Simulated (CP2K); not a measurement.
## Near-edge X-ray absorption of propylene carbonate by TDDFT

Aim: the absorption lines of gas-phase propylene carbonate (C K edge), atom by atom, and how they depend on functional, basis and the core-level correction.

Main program and level: CP2K 2026.2; linear-response TDDFT with core-valence separation, all-electron GAPW.

This is a report of a sequence of runs, with most program output left out.

## 1. The starting structure

Bond lengths: C1–C2 1.515 Å, C2–C3 1.499 Å, C3–O4 1.417 Å, O4–C5 1.367 Å, C5–O6 1.219 Å, C2–O7 1.418 Å, C5–O7 1.367 Å, C1–H8 1.096 Å, C1–H9 1.095 Å, C1–H10 1.094 Å, C2–H11 1.097 Å, C3–H12 1.094 Å, C3–H13 1.096 Å. Angles: C1–C2–C3 113.6°, C1–C2–O7 110.8°, C1–C2–H11 110.1°, C3–C2–O7 102.4°, C3–C2–H11 111.5°, O7–C2–H11 108.0°, C2–C1–H8 111.2°, C2–C1–H9 110.3°, C2–C1–H10 111.2°, H8–C1–H9 106.5°, H8–C1–H10 108.8°, H9–C1–H10 108.7°, C2–C3–O4 102.5°, C2–C3–H12 112.4°.

## 2. Relaxing the start structure

The start structure is a rough guess, built from the bonding pattern.

File run.inp:

```
&GLOBAL
  PROJECT mol
  RUN_TYPE GEO_OPT
  PRINT_LEVEL LOW
  PREFERRED_DIAG_LIBRARY SCALAPACK
&END GLOBAL
&MOTION
  &GEO_OPT
    OPTIMIZER BFGS
    MAX_ITER 60
    MAX_FORCE 6.0E-4
    MAX_DR 6.0E-3
    RMS_DR 3.0E-3
  &END GEO_OPT
&END MOTION
&FORCE_EVAL
  &DFT
    BASIS_SET_FILE_NAME BASIS_MOLOPT_UZH
    POTENTIAL_FILE_NAME POTENTIAL_UZH
    CHARGE 0
    &MGRID
      CUTOFF 320
      REL_CUTOFF 40
    &END MGRID
    &SCF
      EPS_SCF 1.0E-6
      MAX_SCF 60
    &END SCF
    &XC
      &XC_FUNCTIONAL PBE
      &END XC_FUNCTIONAL
    &END XC
  &END DFT
  &SUBSYS
    &CELL
      ABC 12 12 12
      PERIODIC XYZ
    &END CELL
    &TOPOLOGY
      &CENTER_COORDINATES
      &END CENTER_COORDINATES
    &END TOPOLOGY
    &COORD
      C     1.655000    0.054500    0.265700
      C     0.296900    0.135800   -0.400900
      C    -0.627500   -0.980500   -0.019100
      O    -1.905000   -0.391900   -0.187700
      C    -1.739200    0.952500   -0.001400
      O    -2.652600    1.750800    0.115600
      O    -0.412900    1.282200    0.039300
      H     1.561500    0.064300    1.357200
      H     2.261800    0.926000   -0.002200
      H     2.190300   -0.851200   -0.034400
      H     0.413900    0.207600   -1.489000
      H    -0.516300   -1.853700   -0.668200
      H    -0.526000   -1.296500    1.025100
    &END COORD
    &KIND C
      BASIS_SET TZV2P-MOLOPT-PBE-GTH-q4
      POTENTIAL GTH-PBE-q4
    &END KIND
    &KIND O
      BASIS_SET TZV2P-MOLOPT-PBE-GTH-q6
      POTENTIAL GTH-PBE-q6
    &END KIND
    &KIND H
      BASIS_SET TZV2P-MOLOPT-PBE-GTH-q1
      POTENTIAL GTH-PBE-q1
    &END KIND
  &END SUBSYS
&END FORCE_EVAL
```

Launch:

```sh
OMP_NUM_THREADS=2 cp2k.psmp -i run.inp -o run.out
```

The job ended after 7.9 min (2 threads of Arm Neoverse V1, shared host; peak memory 1 GiB).

The optimisation converged. Bond lengths (Å): C1–C2 1.512, C2–C3 1.533, C2–O7 1.462, C3–O4 1.450, O4–C5 1.378, C5–O6 1.202, C5–O7 1.373, C–H 1.095 to 1.101.

## 3. C K edge, PBEh(45%), aug-cc-pVDZ

One atom of each bonding pattern is excited: C1 (bonded to C and 3 H), C2 (bonded to 2 C, O and H), C3 (bonded to C, O and 2 H) and C5 (bonded to 3 O).

File run.inp:

```
&GLOBAL
  PROJECT mol
  RUN_TYPE ENERGY
  PRINT_LEVEL LOW
  PREFERRED_DIAG_LIBRARY SCALAPACK
&END GLOBAL
&FORCE_EVAL
  &DFT
    BASIS_SET_FILE_NAME EMSL_BASIS_SETS
    POTENTIAL_FILE_NAME POTENTIAL
    AUTO_BASIS RI_XAS MEDIUM
    CHARGE 0
    &MGRID
      CUTOFF 300
      REL_CUTOFF 50
      NGRIDS 5
    &END MGRID
    &QS
      METHOD GAPW
    &END QS
    &POISSON
      PERIODIC NONE
      PSOLVER WAVELET
    &END POISSON
    &SCF
      SCF_GUESS ATOMIC
      EPS_SCF 1.0E-07
      MAX_SCF 60
    &END SCF
    &XC
      &XC_FUNCTIONAL
        &HYB_GGA_XC_PBEH
          _BETA 0.45
        &END HYB_GGA_XC_PBEH
      &END XC_FUNCTIONAL
      &HF
        FRACTION 0.45
        &MEMORY
          MAX_MEMORY 6000
        &END MEMORY
      &END HF
    &END XC
    &XAS_TDP
      &DONOR_STATES
        DEFINE_EXCITED BY_INDEX
        ATOM_LIST 1 2 3 5
        STATE_TYPES 1s 1s 1s 1s
        N_SEARCH 7
        LOCALIZE
      &END DONOR_STATES
      TAMM_DANCOFF T
      N_EXCITED 30
      GRID C 150 200
      &KERNEL
        RI_REGION 3
        &XC_FUNCTIONAL
          &HYB_GGA_XC_PBEH
            _BETA 0.45
          &END HYB_GGA_XC_PBEH
        &END XC_FUNCTIONAL
        &EXACT_EXCHANGE
          FRACTION 0.45
        &END EXACT_EXCHANGE
      &END KERNEL
    &END XAS_TDP
    &LOCALIZE
    &END LOCALIZE
  &END DFT
  &SUBSYS
    &CELL
      ABC 13 13 13
      PERIODIC NONE
    &END CELL
    &TOPOLOGY
      &CENTER_COORDINATES
      &END CENTER_COORDINATES
    &END TOPOLOGY
    &COORD
      C     1.645085    0.058038    0.402571
      C     0.356833    0.148951   -0.384248
      C    -0.627541   -1.008274   -0.176709
      O    -1.930347   -0.373543   -0.214463
      C    -1.759887    0.975800    0.007241
      O    -2.659694    1.761285    0.144375
      O    -0.427266    1.303946    0.050718
      H     1.441414   -0.065379    1.474201
      H     2.252658    0.959841    0.260167
      H     2.232386   -0.804210    0.056097
      H     0.563142    0.296826   -1.456042
      H    -0.586514   -1.763687   -0.968790
      H    -0.500269   -1.489594    0.804880
    &END COORD
    &KIND C
      BASIS_SET aug-cc-pVDZ
      POTENTIAL ALL
    &END KIND
    &KIND O
      BASIS_SET aug-cc-pVDZ
      POTENTIAL ALL
    &END KIND
    &KIND H
      BASIS_SET aug-cc-pVDZ
      POTENTIAL ALL
    &END KIND
  &END SUBSYS
&END FORCE_EVAL
```

It took 1.8 min on 2 threads; peak memory 2.4 GiB; 3.3 min of CPU time.

215 basis functions. The leading line of an atom is its first one with 35 % of the strongest within 2.5 eV of its lowest line over the strength cut. The first lines with a strength over 0.0015, states within 0.01 eV together:

```tsv
atom	energy (eV)	states	strength, one atom
C1 (bonded to C and 3 H)	284.00	1	0.0078
	284.71	1	0.0202
	284.86	1	0.0229
	285.14	1	0.0032
	285.80	1	0.0064
	285.99	1	0.0041
	286.29	1	0.0029
C2 (bonded to 2 C, O and H)	285.36	1	0.0519
	286.04	1	0.0170
	286.94	1	0.0063
	287.16	1	0.0075
	287.50	1	0.0026
	288.09	1	0.0015
	288.20	1	0.0069
C3 (bonded to C, O and 2 H)	285.06	1	0.0442
	285.77	1	0.0116
	286.22	1	0.0250
	287.07	1	0.0035
	287.20	1	0.0047
	287.53	1	0.0048
	287.86	1	0.0051
C5 (bonded to 3 O)	285.16	1	0.0832
	289.04	1	0.0018
	289.65	1	0.0023
	290.79	1	0.0089
	290.93	1	0.0126
	291.08	1	0.0025
	291.14	1	0.0041
```

On this uncorrected scale the thresholds (GW2X ionisation energy less its shift, from the run below) lie at C1 286.5, C2 288.5, C3 288.3 and C5 291.0 eV; lines above them are discretised continuum.

Broadened with Gaussians of full width 0.5 eV, alike atoms added (oscillator strength per eV; rows of zeros left out):

```tsv
E (eV)	sum	C1	C2	C3
283.50	0.001	0.001	0.000	0.000
283.75	0.007	0.007	0.000	0.000
284.00	0.015	0.015	0.000	0.000
284.25	0.012	0.011	0.000	0.000
284.50	0.038	0.034	0.000	0.003
284.75	0.132	0.076	0.002	0.030
285.00	0.276	0.054	0.023	0.080
285.25	0.298	0.016	0.085	0.056
285.50	0.152	0.009	0.081	0.019
285.75	0.078	0.018	0.032	0.026
286.00	0.090	0.018	0.033	0.039
286.25	0.078	0.011	0.019	0.048
286.50	0.030	0.005	0.004	0.020
286.75	0.024	0.009	0.010	0.005
287.00	0.070	0.035	0.022	0.012
287.25	0.094	0.057	0.020	0.017
287.50	0.065	0.039	0.010	0.016
287.75	0.046	0.022	0.006	0.018
288.00	0.050	0.018	0.013	0.020
288.25	0.068	0.017	0.026	0.026
288.50	0.091	0.021	0.039	0.031
288.75	0.089	0.017	0.039	0.031
289.00	0.088	0.014	0.038	0.033
289.25	0.083	0.013	0.037	0.029
289.50	0.061	0.009	0.022	0.026
289.75	0.040	0.005	0.014	0.017
290.00	0.035	0.002	0.014	0.015
290.25	0.032	0.000	0.013	0.016
290.50	0.034	0.000	0.012	0.011
290.75	0.057	0.001	0.012	0.005
```

## 4. GW2X correction, C K edge

Changed: GW2X switched on. The orbitals of the earlier run with this functional and basis are copied in, so most of the SCF is skipped.

Changes to run.inp since step 3:

```diff
@@ -25,3 +25,3 @@
     &SCF
-      SCF_GUESS ATOMIC
+      SCF_GUESS RESTART
       EPS_SCF 1.0E-07
@@ -64,2 +64,4 @@
       &END KERNEL
+      &GW2X
+      &END GW2X
     &END XAS_TDP
```

Wall time 47 s (2 threads); peak memory 2.5 GiB; 85 s of CPU time.

The closing ENERGY line (-379.602 Ha) differs from the SCF total energy (-381.375 Ha); it is printed after the GW2X step and isn't used here.

Against PBEh(45%) in aug-cc-pVDZ, the leading lines move by +6.44 eV (C1, to 291.15), +6.08 eV (C2, to 291.44), +6.30 eV (C3, to 291.36) and +6.71 eV (C5, to 291.87).

```tsv
atom	GW2X shift (eV)	core ionisation energy (eV)	leading line (eV)	term value (eV)
C1	6.44	292.94	291.15	1.79
C2	6.08	294.59	291.44	3.15
C3	6.31	294.59	291.36	3.23
C5	6.71	297.73	291.87	5.86
```

## 5. Another functional, C K edge

Changed: functional from PBEh(45%) to PBE.

Changes to run.inp since step 3:

```diff
@@ -31,12 +31,5 @@
       &XC_FUNCTIONAL
-        &HYB_GGA_XC_PBEH
-          _BETA 0.45
-        &END HYB_GGA_XC_PBEH
+        &PBE
+        &END PBE
       &END XC_FUNCTIONAL
-      &HF
-        FRACTION 0.45
-        &MEMORY
-          MAX_MEMORY 6000
-        &END MEMORY
-      &END HF
     &END XC
@@ -56,9 +49,5 @@
         &XC_FUNCTIONAL
-          &HYB_GGA_XC_PBEH
-            _BETA 0.45
-          &END HYB_GGA_XC_PBEH
+          &PBE
+          &END PBE
         &END XC_FUNCTIONAL
-        &EXACT_EXCHANGE
-          FRACTION 0.45
-        &END EXACT_EXCHANGE
       &END KERNEL
```

Wall time 70 s (2 threads); peak memory 1.3 GiB.

Against PBEh(45%) in aug-cc-pVDZ, the leading line moves by -13.88 eV, to 271.18 eV; the strength of C3's goes from 0.0442 to 0.0040, so the two may not be the same state. For C1, C2 and C5 the rule picks another line of the list in the two runs, so no shift is given. The next line of C3 over the strength cut lies 0.20 eV higher, against 0.71.

## 6. Another basis, C K edge

Changed: basis from aug-cc-pVDZ to pc-1.

Changes to run.inp since step 3:

```diff
@@ -93,3 +93,3 @@
     &KIND C
-      BASIS_SET aug-cc-pVDZ
+      BASIS_SET pc-1
       POTENTIAL ALL
@@ -97,3 +97,3 @@
     &KIND O
-      BASIS_SET aug-cc-pVDZ
+      BASIS_SET pc-1
       POTENTIAL ALL
@@ -101,3 +101,3 @@
     &KIND H
-      BASIS_SET aug-cc-pVDZ
+      BASIS_SET pc-1
       POTENTIAL ALL
```

The job ended after 52 s (2 threads; peak memory 1.3 GiB).

Against PBEh(45%) in aug-cc-pVDZ, the leading lines move by -0.32 eV (C2, to 285.04), -0.23 eV (C3, to 284.83) and -0.20 eV (C5, to 284.96); the strength of C2's goes from 0.0519 to 0.0595. For C1 the rule picks another line of the list in the two runs, so no shift is given. The next line of C2 over the strength cut lies 1.11 eV higher, against 0.68.

```tsv
atom	energy (eV)	states	strength, one atom
C1 (bonded to C and 3 H)	284.36	1	0.0149
	284.93	1	0.0339
	285.09	1	0.0332
	285.62	1	0.0102
C2 (bonded to 2 C, O and H)	285.04	1	0.0595
	286.15	1	0.0258
	287.12	1	0.0105
	287.69	1	0.0129
C3 (bonded to C, O and 2 H)	284.83	1	0.0521
	286.02	1	0.0204
	286.31	1	0.0366
	287.15	1	0.0043
C5 (bonded to 3 O)	284.96	1	0.0906
	289.60	1	0.0042
	290.38	1	0.0100
	290.94	1	0.0142
```

## 7. The C K edge level by level

```tsv
level	exact exchange (%)	C1 (eV)	C2 (eV)	C3 (eV)	C5 (eV)
PBE	0	270.46	272.37*	271.18	273.91*
PBEh(45%)	45	284.71*	285.36	285.06	285.16
PBEh(45%) + GW2X	45	291.15*	291.44	291.36	291.87
```

Leading lines; a star marks one with a weaker line over the strength cut below it.

## 8. Results

| Item | Value |
| --- | --- |
| C 1s ionisation energy, PBEh(45%) + GW2X | C1 292.94, C2 294.59, C3 294.59 and C5 297.73 eV |
| C K edge, leading lines, PBEh(45%) + GW2X | C1 291.15 eV, C2 291.44 eV, C3 291.36 eV and C5 291.87 eV |

**Reading.** At PBEh(45%) + GW2X the leading lines run from C1 (bonded to C and 3 H) to C5 (bonded to 3 O) over 0.72 eV. Lines are vertical, at one geometry, with no vibrational structure. GW2X ionisation energies and lines can be off by 1 to 2 eV either way, and a good line position may hide errors that cancel. These values hold no scalar relativity, about 0.1 eV for C 1s. Rydberg lines, and the discretised continuum above threshold, depend on the basis and the box.

[Logs are printed without paths, hosts, clocks, repeated set-up lines and the standing remarks that a program may print on its own settings, such as how far it seeks lower states.]

[Hosts, paths, dates, database ids (printed as entryN), source tags and the programs' standing remarks are cut or masked in the printed files.]
